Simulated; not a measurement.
# LiH (001) on Al(100): work function and capacitance, part 4 of 4

How does LiH (001) on Al(100) act as a gate dielectric or work-function layer?

Plane-wave DFT, PBE-D3(BJ), built-in PAW (set soft_1); PAW set soft_1 (the session's first sound run).

So far, work function, upper face (eV): step 2 (the bare metal) 4.31; step 3 (6 atoms, units 1) 3.14; step 6 (8 atoms, units 2) 2.96; step 9 (10 atoms, units 3) 2.97.

**10. Single point, 10 atoms, units 3, field 0.1 V/Å**

input.yaml reads:

```yaml
crystal:
  lattice:
    - [2.88499567, 0.0, 0.0]
    - [0.0, 2.88499567, 0.0]
    - [0.0, 0.0, 30.1192383477]
  atoms:
    - { symbol: Al, position: [0.5, 0.5, 0.298812337] }
    - { symbol: Al, position: [0.0, 0.0, 0.3656493342] }
    - { symbol: Al, position: [0.5, 0.5, 0.4311084748] }
    - { symbol: Al, position: [0.0, 0.0, 0.498198115] }
    - { symbol: Li, position: [0.5, 0.5, 0.5717589702] }
    - { symbol: H, position: [0.0, 0.0, 0.572640265] }
    - { symbol: Li, position: [0.0, 0.0, 0.6379612126] }
    - { symbol: H, position: [0.5, 0.5, 0.637348531] }
    - { symbol: Li, position: [0.5, 0.5, 0.7009472794] }
    - { symbol: H, position: [0.0, 0.0, 0.7030041067] }
kpoints:
  mp_grid: { grid: [12, 12, 1] }
hamiltonian:
  xc: pbe
  dispersion: d3bj
  pseudopotentials: { kind: paw, paw: { folder: soft_1 } }
scf:
  occupations: { method: fermi_dirac, width: 0.1 }
  convergence: { dr2_threshold: 1.0e-10 }
efield:
  axis: 3
  dipole_correction: true
  ramp_position: 0.9659
  ramp_width: 0.0703
  amplitude: 0.1
output:
  write_potential: true
  write_density: true
  volumetric_format: npy
```

Command:

```
$ dft run input.yaml --threads 2 --pin off --max-ram 3072MiB --backend cpu --events-out ev --progress --plain --runs-dir out
```

Numbers of over 12 decimals in the logs are rounded to 6 here.

The log of the run:

```text
[...]
Crystal: 10 atoms, lattice volume = 250.688 Å³
Basis set: ecut = 420 eV, 4873 PW (Γ)
Bands: 22, of which v1, the nominal top of the filled ones, is band 12 counted from 1 (11 counted from 0)
Symmetry: 8 space group operations
[...]
k-points: 28 of 144
[...]
k-point 0: bands = [... 8 lower, -3.5383, -2.4017, -0.5854, 2.1411, 2.9557, 4.1143, 4.6729, 4.8498, ... 6 higher]
  k-point 1: bands = [... 8 lower, -3.4524, -2.3324, -0.5008, 2.2545, 3.0387, 4.0399, 4.2387, 4.7827, ... 6 higher]
  k-point 2: bands = [... 8 lower, -3.2120, -2.1370, -0.2519, 1.7423, 2.6385, 3.0032, 3.3307, 4.5937, ... 6 higher]
  k-point 27: bands = [... 8 lower, -0.7525, -0.7098, -0.6790, -0.6237, 0.6747, 0.8725, 0.9819, 0.9819, ... 6 higher]
[key lines of the parts left out:]
SCF converged after 14 iterations
Free energy (F): -2814.887239 eV
Fermi energy:    0.564611 eV
Dipole field:    D = 0.094128 V/Å  (p = 0.130404 e·Å, saw-weighted, corrected)
```

The job ended after 26 s (2 threads of Arm Neoverse N1, shared host; peak memory 0.45 GiB).

The dipole is 0.130 e·Å.

**11. Atoms held, 10 atoms, units 3, field -0.1 V/Å**

input.yaml: that of step 10 with these lines changed.

```diff
@@ -30,3 +30,3 @@
   ramp_width: 0.0703
-  amplitude: 0.1
+  amplitude: -0.1
 output:
```

The log of the run:

```text
[...]
Crystal: 10 atoms, lattice volume = 250.688 Å³
Basis set: ecut = 420 eV, 4873 PW (Γ)
Bands: 22, of which v1, the nominal top of the filled ones, is band 12 counted from 1 (11 counted from 0)
Symmetry: 8 space group operations
[...]
k-points: 28 of 144
[...]
k-point 0: bands = [... 8 lower, -3.5246, -2.3560, -0.5136, 2.0415, 2.8464, 3.5798, 4.6080, 5.0068, ... 6 higher]
  k-point 1: bands = [... 8 lower, -3.4409, -2.2849, -0.4264, 2.1519, 2.9399, 3.6906, 4.1403, 4.7174, ... 6 higher]
  k-point 2: bands = [... 8 lower, -3.2090, -2.0817, -0.1700, 1.8349, 2.5063, 3.0935, 3.2884, 4.0287, ... 6 higher]
  k-point 27: bands = [... 8 lower, -0.6576, -0.6576, -0.6144, -0.5320, 0.7704, 0.9675, 1.0716, 1.0716, ... 6 higher]
[key lines of the parts left out:]
SCF converged after 17 iterations
Free energy (F): -2814.874127 eV
Fermi energy:    0.660494 eV
Dipole field:    D = 0.000441 V/Å  (p = 0.000611 e·Å, saw-weighted, corrected)
```

Run time: 29 s. Hardware: 2 threads; peak memory 0.45 GiB; 57 s of CPU time.

The dipole is 6.1e-4 e·Å.

**12. Film on the metal, relaxed, 14 atoms, units 5**

System of this step: 5 units of LiH (001) on Al(100). The cell holds 14 atoms: 4 Al, 5 Li and 5 H. Its edges and angles: a = 2.885 Å, b = 2.885 Å, c = 34.199 Å, α = 90.0°, β = 90.0°, γ = 90.0°. Regions: metal, 4 atoms (4 Al); film, 10 atoms (5 Li and 5 H). Vacuum lies along c.

The next thickness, treated alike, to see whether the work function has settled and what the added layers screen.

input.yaml reads:

```yaml
crystal:
  lattice:
    - [2.88499567, 0.0, 0.0]
    - [0.0, 2.88499567, 0.0]
    - [0.0, 0.0, 34.1992383477]
  atoms:
    - { symbol: Al, position: [0.5, 0.5, 0.2631637555] }
    - { symbol: Al, position: [0.0, 0.0, 0.3220270387] }
    - { symbol: Al, position: [0.5, 0.5, 0.3808903218] }
    - { symbol: Al, position: [0.0, 0.0, 0.4397536049] }
    - { symbol: Li, position: [0.5, 0.5, 0.4982344394] }
    - { symbol: H, position: [0.0, 0.0, 0.4982344394] }
    - { symbol: Li, position: [0.0, 0.0, 0.5578848907] }
    - { symbol: H, position: [0.5, 0.5, 0.5578848907] }
    - { symbol: Li, position: [0.5, 0.5, 0.617535342] }
    - { symbol: H, position: [0.0, 0.0, 0.617535342] }
    - { symbol: Li, position: [0.0, 0.0, 0.6771857932] }
    - { symbol: H, position: [0.5, 0.5, 0.6771857932] }
    - { symbol: Li, position: [0.5, 0.5, 0.7368362445] }
    - { symbol: H, position: [0.0, 0.0, 0.7368362445] }
kpoints:
  mp_grid: { grid: [12, 12, 1] }
hamiltonian:
  xc: pbe
  dispersion: d3bj
  pseudopotentials: { kind: paw, paw: { folder: soft_1 } }
scf:
  occupations: { method: fermi_dirac, width: 0.1 }
  convergence: { dr2_threshold: 1.0e-09 }
efield:
  axis: 3
  dipole_correction: true
  ramp_position: 0.97
  ramp_width: 0.06
relax:
  f_tol: 0.01
  max_steps: 90
  constraints: [{ sites: [0, 1] }]
output:
  write_potential: true
  write_density: true
  volumetric_format: npy
```

The log of the run:

```text
[...]
Crystal: 14 atoms, lattice volume = 284.647 Å³
Basis set: ecut = 420 eV, 5527 PW (Γ), exchange–correlation on 40×40×480 points (8 copies of the dense FFT grid, shifted against one another)
Bands: 30, of which v1, the nominal top of the filled ones, is band 16 counted from 1 (15 counted from 0)
Symmetry: 8 space group operations
[...]
- { symbol: H, position: [0.500000, 0.500000, 0.561539] }
    - { symbol: Li, position: [0.500000, 0.500000, 0.618205] }
    - { symbol: H, position: [1.6705962773388597e-18, 0, 0.618261] }
    - { symbol: Li, position: [-5.9193025941382856e-18, 0, 0.674616] }
    - { symbol: H, position: [0.500000, 0.500000, 0.674494] }
    - { symbol: Li, position: [0.500000, 0.500000, 0.730043] }
    - { symbol: H, position: [-1.1291647374975016e-17, 0, 0.731934] }
[key lines of the parts left out:]
SCF converged after 8 iterations
Free energy (F): -3258.306519 eV
Fermi energy:    0.797248 eV
Dipole field:    D = 0.042201 V/Å  (p = 0.066384 e·Å, saw-weighted, corrected)
Work function:   Φ+ = 2.9550 eV   Φ− = 4.3982 eV
```

It took 1.8 min on 2 threads; peak memory 0.54 GiB.

Relaxation path:

| step | energy less that of the first step (eV) | largest force component (eV/Å) |
| --- | --- | --- |
| 1 | 0.0000 | 0.2956 |
| 2 | -0.0399 | 0.3306 |
| 3 | -0.0789 | 0.0710 |
| 4 | -0.0815 | 0.0129 |
| 5 | -0.0816 | 0.0019 |

Forces are held to the 8 operations that the run works with; a distortion that breaks them can't arise in this run.

The atoms that moved most (Å):

| atom | dx | dy | dz | length |
| --- | --- | --- | --- | --- |
| Li13 | 0.000 | 0.000 | -0.232 | 0.232 |
| H6 | 0.000 | 0.000 | 0.215 | 0.215 |
| Li5 | 0.000 | 0.000 | 0.189 | 0.189 |
| H14 | 0.000 | 0.000 | -0.168 | 0.168 |
| Li7 | 0.000 | 0.000 | 0.139 | 0.139 |
| H8 | 0.000 | 0.000 | 0.125 | 0.125 |
| H12 | 0.000 | 0.000 | -0.092 | 0.092 |
| Li11 | 0.000 | 0.000 | -0.088 | 0.088 |

Running mean over 2.013 and then 2.04 Å of the planar mean; the ramp of the sawtooth is left out. Table of electron's electrostatic potential energy less the Fermi level by z:

z (Å), electron's electrostatic potential energy less the Fermi level (eV) and a bar from the least value:
```
        4       4.40 ##############################
        5       4.38 ##############################
        6       4.23 #############################
        7       2.98 #########################
        8      -0.10 ##############
        9      -2.99 ####
       10      -3.96 
       11      -4.07 
       12      -4.10 
       13      -4.05 
       14      -3.96 
       15      -3.45 ##
       16      -2.83 ####
       17      -2.54 ######
       18      -2.37 ######
       19      -2.29 ######
       20      -2.30 ######
       21      -2.30 ######
       22      -2.25 #######
       23      -2.24 #######
       24      -2.16 #######
       25      -1.59 #########
       26       0.46 ################
       27       2.43 #######################
       28       2.92 #########################
       29       2.95 #########################
       30       2.95 #########################
```

The relaxation took 5 steps and lowered the energy by 0.082 eV; the largest force on the free atoms ends at 0.0019 eV/Å.

By hand: a sheet of dipoles makes a step −p/(ε₀A) in the electron's potential. With e/ε₀ = 180.95 V·Å, p = 0.06638 e·Å and A = 8.32 Å², that is −180.95 × (0.06638) / 8.32 = -1.443 eV, and the two vacuum levels of the run differ by -1.443 eV.

The work function is now 2.95 eV, -1.35 eV from the bare metal.

**13. Atoms held, 14 atoms, units 5, field 0.1 V/Å**

input.yaml reads:

```yaml
crystal:
  lattice:
    - [2.88499567, 0.0, 0.0]
    - [0.0, 2.88499567, 0.0]
    - [0.0, 0.0, 34.1992383477]
  atoms:
    - { symbol: Al, position: [0.5, 0.5, 0.2631637555] }
    - { symbol: Al, position: [0.0, 0.0, 0.3220270387] }
    - { symbol: Al, position: [0.5, 0.5, 0.3797033545] }
    - { symbol: Al, position: [0.0, 0.0, 0.4388268837] }
    - { symbol: Li, position: [0.5, 0.5, 0.5037634458] }
    - { symbol: H, position: [0.0, 0.0, 0.5045184196] }
    - { symbol: Li, position: [0.0, 0.0, 0.5619495343] }
    - { symbol: H, position: [0.5, 0.5, 0.5615394241] }
    - { symbol: Li, position: [0.5, 0.5, 0.6182053938] }
    - { symbol: H, position: [0.0, 0.0, 0.6182606993] }
    - { symbol: Li, position: [0.0, 0.0, 0.6746156874] }
    - { symbol: H, position: [0.5, 0.5, 0.674493742] }
    - { symbol: Li, position: [0.5, 0.5, 0.7300430814] }
    - { symbol: H, position: [0.0, 0.0, 0.7319335169] }
kpoints:
  mp_grid: { grid: [12, 12, 1] }
hamiltonian:
  xc: pbe
  dispersion: d3bj
  pseudopotentials: { kind: paw, paw: { folder: soft_1 } }
scf:
  occupations: { method: fermi_dirac, width: 0.1 }
  convergence: { dr2_threshold: 1.0e-10 }
efield:
  axis: 3
  dipole_correction: true
  ramp_position: 0.9634
  ramp_width: 0.0685
  amplitude: 0.1
output:
  write_potential: true
  write_density: true
  volumetric_format: npy
```

The log of the run:

```text
[...]
Crystal: 14 atoms, lattice volume = 284.647 Å³
Basis set: ecut = 420 eV, 5527 PW (Γ)
Bands: 30, of which v1, the nominal top of the filled ones, is band 16 counted from 1 (15 counted from 0)
Symmetry: 8 space group operations
[...]
k-points: 28 of 144
[...]
k-point 0: bands = [... 12 lower, -2.7248, -1.7936, -0.3522, 2.3699, 2.8967, 4.1330, 4.6869, 4.7666, ... 10 higher]
  k-point 1: bands = [... 12 lower, -2.6461, -1.7543, -0.2831, 2.4851, 2.9815, 4.1864, 4.2427, 4.8002, ... 10 higher]
  k-point 2: bands = [... 12 lower, -2.4208, -1.6716, -0.0733, 1.8930, 2.8684, 3.1412, 3.2928, 4.5263, ... 10 higher]
  k-point 27: bands = [... 12 lower, -0.6048, -0.5624, -0.4794, -0.4062, 0.8228, 1.0174, 1.1257, 1.1257, ... 10 higher]
[key lines of the parts left out:]
SCF converged after 18 iterations
Free energy (F): -3258.317176 eV
Fermi energy:    0.708213 eV
Dipole field:    D = 0.091800 V/Å  (p = 0.144406 e·Å, saw-weighted, corrected)
```

Wall time 48 s (2 threads); peak memory 0.54 GiB.

The dipole is 0.144 e·Å.

**14. Single point, 14 atoms, units 5, field -0.1 V/Å**

input.yaml: that of step 13 with these lines changed.

```diff
@@ -34,3 +34,3 @@
   ramp_width: 0.0685
-  amplitude: 0.1
+  amplitude: -0.1
 output:
```

The log of the run:

```text
[...]
Crystal: 14 atoms, lattice volume = 284.647 Å³
Basis set: ecut = 420 eV, 5527 PW (Γ)
Bands: 30, of which v1, the nominal top of the filled ones, is band 16 counted from 1 (15 counted from 0)
Symmetry: 8 space group operations
[...]
k-points: 28 of 144
[...]
k-point 0: bands = [... 12 lower, -2.6726, -1.7794, -0.2195, 2.2046, 2.8678, 3.5906, 4.4071, 4.9921, ... 10 higher]
  k-point 1: bands = [... 12 lower, -2.5954, -1.7381, -0.1454, 2.3144, 2.9615, 3.7048, 4.3617, 4.4991, ... 10 higher]
  k-point 2: bands = [... 12 lower, -2.3819, -1.6407, 0.0777, 2.0603, 2.6474, 3.2714, 3.3681, 4.0519, ... 10 higher]
  k-point 27: bands = [... 12 lower, -0.4362, -0.4362, -0.3933, -0.3113, 0.9924, 1.1861, 1.2874, 1.2874, ... 10 higher]
[key lines of the parts left out:]
SCF converged after 20 iterations
Free energy (F): -3258.303904 eV
Fermi energy:    0.877654 eV
Dipole field:    D = -0.007488 V/Å  (p = -0.011780 e·Å, saw-weighted, corrected)
```

Wall time 51 s (2 threads); peak memory 0.54 GiB; 99 s of CPU time.

The dipole is -0.0118 e·Å.

**15. Work function against thickness**

This step: plane-wave DFT, PBE-D3(BJ), built-in PAW (set soft_1); work function against the film's thickness; PAW set soft_1.

The runs are now put side by side.

Table of work function, upper face by units of the film:

| units of the film | work function, upper face (eV) |
| --- | --- |
| 0.00 | 4.31 |
| 1.00 | 3.14 |
| 2.00 | 2.96 |
| 3.00 | 2.97 |
| 5.00 | 2.95 |

Dipole along the normal against units of the film:

| units of the film | dipole along the normal (e·Å) |
| --- | --- |
| 0.00 | -3.8e-5 |
| 1.00 | 0.0576 |
| 2.00 | 0.0658 |
| 3.00 | 0.0656 |
| 5.00 | 0.0664 |

**16. A changed input: scf.mixing.preconditioner = "ldos"**

This step: plane-wave DFT, PBE-D3(BJ), built-in PAW (set soft_1).

System of this step: 1 unit of LiH (001) on Al(100). The cell holds 6 atoms: 4 Al, 1 Li and 1 H. Cell: a = 2.885 Å, b = 2.885 Å, c = 26.039 Å, α = 90.0°, β = 90.0°, γ = 90.0°. Regions: metal, 4 atoms (4 Al); film, 2 atoms (1 Li and 1 H). Vacuum lies along c.

A run with a changed input: it repeats the earlier run at 0.1 V/Å, 1 unit with scf.mixing.preconditioner to ldos.

input.yaml, the sections that differ from step 14:

```yaml
crystal:
  lattice:
    - [2.88499567, 0.0, 0.0]
    - [0.0, 2.88499567, 0.0]
    - [0.0, 0.0, 26.0392383477]
  atoms:
    - { symbol: Al, position: [0.5, 0.5, 0.3456322293] }
    - { symbol: Al, position: [0.0, 0.0, 0.4229416891] }
    - { symbol: Al, position: [0.5, 0.5, 0.4986528328] }
    - { symbol: Al, position: [0.0, 0.0, 0.5758547786] }
    - { symbol: Li, position: [0.5, 0.5, 0.6579671845] }
    - { symbol: H, position: [0.0, 0.0, 0.6605113739] }
scf:
  occupations: { method: fermi_dirac, width: 0.1 }
  convergence: { dr2_threshold: 1.0e-10 }
  mixing: { preconditioner: ldos }
efield:
  axis: 3
  dipole_correction: true
  ramp_position: 0.9644
  ramp_width: 0.0774
  amplitude: 0.1
# kpoints, hamiltonian, output: as in step 14
```

The log of the run:

```text
[...]
Crystal: 6 atoms, lattice volume = 216.730 Å³
Basis set: ecut = 420 eV, 4211 PW (Γ)
Bands: 14, of which v1, the nominal top of the filled ones, is band 8 counted from 1 (7 counted from 0)
Symmetry: 8 space group operations
[...]
k-points: 28 of 144
[...]
SCF iter   1: F=—  HF=-2372.499879 eV  |F-HF|=—  |Δ(HF+E_count)|=         —  Δρ=2.45e-2  dr2=7.19e0  ethr=3.10e-3  p=0.052 e·Å  D=4.36e-2 V/Å  ΔV_dip=-1.13 eV  dr2_dipole=1.82e0  V_vac-E_F(+/−)=7.32/6.12 eV  ⟨swp⟩=9.9  Hψ=3418  notcnv=0
[...]
SCF iter  10: F=-2371.526114 eV  HF=-2371.526114 eV  |F-HF|=1.50e-11  |Δ(HF+E_count)|=  3.79e-10  Δρ=1.13e-7  dr2=9.06e-11  ethr=1.00e-12  p=0.109 e·Å  D=9.10e-2 V/Å  ΔV_dip=-2.37 eV  dr2_dipole=4.73e-12  V_vac-E_F(+/−)=3.73/3.77 eV  ⟨swp⟩=4.5  Hψ=1852  notcnv=0
SCF 1 converged in 10 iterations: F = -2371.526114 eV  dr2 = 9.06e-11
[...]
SCF converged after 10 iterations
Free energy (F): -2371.526114 eV
[...]
Internal energy: -2371.468881 eV  (E = F + TS)
E sigma→0 (E₀):  -2371.497498 eV
Entropy (-TS):   -0.057233 eV (-9.539 meV/atom)
Fermi energy:    0.339743 eV
Dipole field:    D = 0.091010 V/Å  (p = 0.109005 e·Å, saw-weighted, corrected)
Work function:   not extracted (applied field tilts the vacuum); planar V_es + V_field profile in the machine report
[...]
--- Band table (eV; the first three rows and the last of 28) ---
  k-point 0: bands = [... 4 lower, -5.4255, -3.1841, -1.1110, 1.8292, 3.1472, 3.9860, 4.7556, 4.8803, ... 2 higher]
  k-point 1: bands = [... 4 lower, -5.3333, -3.0786, -1.0014, 1.9382, 3.2479, 3.7956, 4.1135, 4.8435, ... 2 higher]
  k-point 2: bands = [... 4 lower, -5.0617, -2.7649, -0.6756, 1.4841, 2.3346, 2.7544, 3.5866, 4.4752, ... 2 higher]
  k-point 27: bands = [... 4 lower, -1.0105, -1.0105, -0.9492, -0.8509, 0.4112, 0.6587, 0.7562, 0.7562, ... 2 higher]
```

Wall time 13 s (2 threads); peak memory 0.38 GiB.

Numbers from this step:

```yaml
energy_at_zero_smearing: -2371.4975 eV
dipole_along_the_normal: 0.1090 e·Å
```

| quantity | this run | earlier run | difference |
| --- | --- | --- | --- |
| dipole along the normal (e·Å) | 0.1090 | 0.1090 | 0 |

The dipole moves by under 0.5 % or 5e-5 e·Å.

**17. What came out**

- work function of the strained metal: 4.31 eV
- work function with 1 unit: 3.14 eV
- work function with 2 units: 2.96 eV
- work function with 3 units: 2.97 eV
- work function with 5 units: 2.95 eV

The thickest film changes the work function by -1.35 eV, to 2.95 eV; no ε of the film was obtained. The change is set by the first layers and then levels off. A fall is what compression of the metal's electron tail, or electrons passing from film to metal, would give. In some field runs the program warns of electrons in the vacuum, so the response of those films is left out. Film thickness counts from the metal's top layer to the film's top atom, and the fit includes the thinnest film, which has no interior. The metal is strained by 0.74 % against its tabulated lattice to fit the film, and one registry was run.

[Logs are printed without paths, hosts, clocks, repeated set-up lines and the standing remarks that a program may print on its own settings, such as how far it seeks lower states.]

[Hosts, paths, dates, database ids (printed as entryN), source tags and the programs' standing remarks are cut or masked in the printed files.]

[Maps of the electrostatic potential energy from the program leave out the sawtooth potential of an applied field or a dipole correction, so their vacuum need not be flat; planar profiles and work functions include it.]
